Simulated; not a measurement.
# Magnetic state of Pd/1 ML Co on Pd(111), hcp site, 2 substrate layers from several starts, part 2 of 2

Aim: find out whether Pd/1 ML Co on Pd(111), hcp site, 2 substrate layers carries moments, and which collinear order costs least.

Plane-wave spin-polarised DFT; first run at LDA; each input names its own settings.

So far: Set-up; A first, coarse relaxation; Relaxation.

### Step 4. Start 1: ferro +

Level of this step: LDA; plane-wave spin-polarised DFT, collinear, PAW, self-consistent single point; PAW set soft_1.

A self-consistent run from these starting moments shows which magnetic state they lead to.

All moments start parallel, the simplest order.

Input file input.yaml:

```yaml
crystal:
  lattice:
    - [2.75276691, -2.9e-07, 0.0]
    - [-1.37638321, 2.38396622, 0.0]
    - [0.0, 0.0, 20.429481]
  atoms:
    - { symbol: Pd, position: [0.0, 0.0, 0.34889724] }
    - { symbol: Pd, position: [0.66666667, 0.33333333, 0.4575925] }
    - { symbol: Co, position: [0.0, 0.0, 0.55278154], spin: 2.0 }
    - { symbol: Pd, position: [0.66666667, 0.33333333, 0.64839871] }
magnetization:
  spin_polarized: true
kpoints:
  mp_grid: { grid: [16, 16, 1] }
hamiltonian:
  xc: lda
  pseudopotentials: { kind: paw, paw: { folder: soft_1 }, xc_functional: pbe }
scf:
  occupations: { method: fermi_dirac, width: 0.1 }
  lower_state_search: "off"
checkpoint:
  write: ground.run
  compress: false
  write_wavefunctions: false
  write_every: 100000
```

Launch:

```bash
> dft run input.yaml --threads 4 --pin off --max-ram 8192MiB --backend cpu --events-out ev --progress --plain --runs-dir out
```

Numbers of over 12 decimals in the logs are rounded to 6 here.

Log:

```text
[...]
Crystal: 4 atoms, lattice volume = 134.069 Å³
Basis set: ecut = 420 eV, 2619 PW (Γ)
Bands: 44, of which v1, the nominal top of the filled ones, is band 36 counted from 1 (35 counted from 0)
Symmetry: 6 space group operations
[...]
k-points: 30 of 256 (time reversal used)
[...]
Starting moments: Σ|m| = 2 μB on 1 of 4 sites
[...]
SCF iter   1: F=—  HF=-25610.530660 eV  |F-HF|=—  |Δ(HF+E_count)|=         —  Δρ=1.97e-1 (↑9.55e-2 ↓1.97e-1)  dr2=2.75e2  dr2_m=5.84e0  M=0.176 μB ∫|m|=0.230 μB  β_m=0.30  ethr=3.10e-3  ⟨swp⟩=9.1  Hψ=11907  notcnv=0
[...]
SCF iter  30: F=-25595.032336 eV  HF=-25595.032336 eV  |F-HF|=6.55e-11  |Δ(HF+E_count)|=  3.64e-12  Δρ=1.18e-7 (↑3.23e-8 ↓1.18e-7)  dr2=4.54e-11  dr2_m=2.63e-12  M=2.868 μB ∫|m|=3.003 μB  ethr=1.00e-12  ⟨swp⟩=1.1  Hψ=5499  notcnv=0
SCF 1 converged in 30 iterations: F = -25595.032336 eV  dr2 = 4.54e-11
[...]
SCF converged after 30 iterations
an eigenvalue changed by more than its tolerance at an iteration that met the thresholds in force, so the SCF went on 6 times, its first undamped step at iteration 23: the last check found none over its tolerance
Magnetization: 2.8678 μB (36.9339 up, 34.0661 down)
Absolute magnetization: 3.0037 μB (∫|ρ↑−ρ↓|, with the PAW one-centre terms)
[...]
Per-site moments (μB) at R_I (Å): [(0.160781, 1.126429), (0.366944, 1.035993), (2.036827, 1.035993), (0.326466, 1.038789)]
Free energy (F): -25595.032336 eV
[...]
Internal energy: -25594.868354 eV  (E = F + TS)
E sigma→0 (E₀):  -25594.950345 eV
Entropy (-TS):   -0.163982 eV (-40.996 meV/atom)
Fermi energy:    4.756108 eV
[...]
```

The job ended after 25 s (4 threads of Arm Neoverse V2, shared host; peak memory 0.53 GiB).

Site moment by atom:

```tsv
atom	site moment (μB)
Pd1	0.16
Pd2	0.37
Co3	2.04
Pd4	0.33
```

The run ends ferromagnetic, with moments up to 2.04 μB.

### Step 5. Start 2: antiferro q=(0,1/2,0) +−

Wavevectors q are in fractions of the reciprocal vectors of the first cell as typed.

Now an order with opposed moments, at the same cutoff and smearing.

This order needs a doubled cell of 8 atoms.

input.yaml, the sections that differ from step 4:

```yaml
crystal:
  lattice:
    - [2.75276691, -2.9e-07, 0.0]
    - [-2.75276642, 4.76793244, 0.0]
    - [0.0, 0.0, 20.429481]
  atoms:
    - { symbol: Pd, position: [0.0, 0.0, 0.34889724] }
    - { symbol: Pd, position: [0.0, 0.5, 0.34889724] }
    - { symbol: Pd, position: [0.66666667, 0.166666665, 0.4575925] }
    - { symbol: Pd, position: [0.66666667, 0.666666665, 0.4575925] }
    - { symbol: Co, position: [0.0, 0.0, 0.55278154], spin: 2.0 }
    - { symbol: Co, position: [0.0, 0.5, 0.55278154], spin: -2.0 }
    - { symbol: Pd, position: [0.66666667, 0.166666665, 0.64839871] }
    - { symbol: Pd, position: [0.66666667, 0.666666665, 0.64839871] }
kpoints:
  mp_grid: { grid: [16, 8, 1] }
# magnetization, hamiltonian, scf, checkpoint: as in step 4
```

Log:

```text
[...]
Crystal: 8 atoms, lattice volume = 268.137 Å³
Basis set: ecut = 420 eV, 5231 PW (Γ)
Bands: 88, of which v1, the nominal top of the filled ones, is band 71 counted from 1 (70 counted from 0)
Symmetry: 2 space group operations
[...]
k-points: 41 of 128 (time reversal used)
[...]
Starting moments: Σ|m| = 4 μB on 2 of 8 sites
Starting magnetic order: antiferromagnet; a translation exchanges its spin sublattices: spin-degenerate at every k-point
[...]
SCF iter   1: F=—  HF=-51221.099956 eV  |F-HF|=—  |Δ(HF+E_count)|=         —  Δρ=1.55e-1 (↑1.55e-1 ↓1.55e-1)  dr2=5.51e2  dr2_m=1.15e1  M=0.000 μB ∫|m|=0.432 μB  β_m=0.30  ethr=3.10e-3  ⟨swp⟩=7.8  Hψ=15535  notcnv=0  defer=56
[...]
SCF iter  30: F=-51189.652848 eV  HF=-51189.652848 eV  |F-HF|=9.46e-11  |Δ(HF+E_count)|=  2.91e-11  Δρ=7.23e-8 (↑7.23e-8 ↓7.23e-8)  dr2=1.42e-10  dr2_m=2.44e-12  M=0.000 μB ∫|m|=4.452 μB  ethr=1.00e-12  ⟨swp⟩=1.2  Hψ=7464  notcnv=0
SCF 1 converged in 30 iterations: F = -51189.652848 eV  dr2 = 1.42e-10
[...]
SCF converged after 30 iterations
[...]
Magnetization: 0.0000 μB (71.0000 up, 71.0000 down)
Absolute magnetization: 4.4808 μB (∫|ρ↑−ρ↓|, with the PAW one-centre terms)
[...]
Per-site moments (μB) at R_I (Å): [(0.00143026, 1.126429), (-0.00143026, 1.126429), (0.098922, 1.035993), (-0.098922, 1.035993), (1.868886, 1.035993), (-1.868886, 1.035993), (0.084921, 1.038789), (-0.084921, 1.038789)]
Free energy (F): -51189.652848 eV
[...]
Internal energy: -51189.198769 eV  (E = F + TS)
E sigma→0 (E₀):  -51189.425808 eV
Entropy (-TS):   -0.454078 eV (-56.760 meV/atom)
Fermi energy:    4.737563 eV
[...]
```

Elapsed: 76 s, on 4 threads; peak memory 1.4 GiB; 4.7 min of CPU time.

Site moment by atom:

```tsv
atom	site moment (μB)
Pd1	0.00
Pd2	0.00
Pd3	0.10
Pd4	-0.10
Co5	1.87
Co6	-1.87
Pd7	0.08
Pd8	-0.08
```

The run ends antiferromagnetic, with moments up to 1.87 μB, 51.5 meV an atom above the first run in free energy.

### Step 6. The states side by side

Lowest of the starts tried; no proof of the ground state. Ranking, by row:

```tsv
typed order	final state	order kept	energy over the lowest (meV an atom)	energy (meV a magnetic atom)	largest moment (μB)	net moment (μB a cell)	atoms
ferro +	ferromagnetic	yes	0	0	2.037	2.868	4
antiferro q=(0,1/2,0) +-	antiferromagnetic	yes	51.48	205.9	1.869	0	8
```

### Step 7. What came out

* lowest state found: ferromagnetic (typed ferro +)
* largest site moment in that state: 2.04 μB
* net moment a cell in that state: 2.87 μB
* next state: antiferromagnetic, 206 meV a magnetic atom higher

What this shows: Of the runs that finished, the ferromagnetic state from the start «ferro +» lies lowest, with moments up to 2.04 μB, 206 meV a magnetic atom below the next, an antiferromagnetic state. These are free energies at a smearing of 0.1 eV; extrapolated to zero width the step to the next state is 237 meV a magnetic atom.

To bear in mind: Only free energies at a smearing of 0.1 eV are compared; with states at the Fermi level the differences shift at zero width. Only 2 distinct collinear end states were compared; further patterns, canted and longer-period orders are not in the ranking. The self-consistent state leaves out spin–orbit coupling, though moments sit on 4d or 5d atoms. The program's own search for lower states was off in the run that this rests on.

[Logs and program files are shortened in this print: banners, set-up blocks, solver, clock and traceback lines can be left out without a mark of their own.]

[Logs are printed without paths, hosts, clocks, repeated set-up lines and the standing remarks that a program may print on its own settings, such as how far it seeks lower states.]

[Hosts, paths, dates, database ids (printed as entryN), source tags and the programs' standing remarks are cut or masked in the printed files.]

[Where a cell is said to come from a database of computed structures, the database is the Materials Project.]
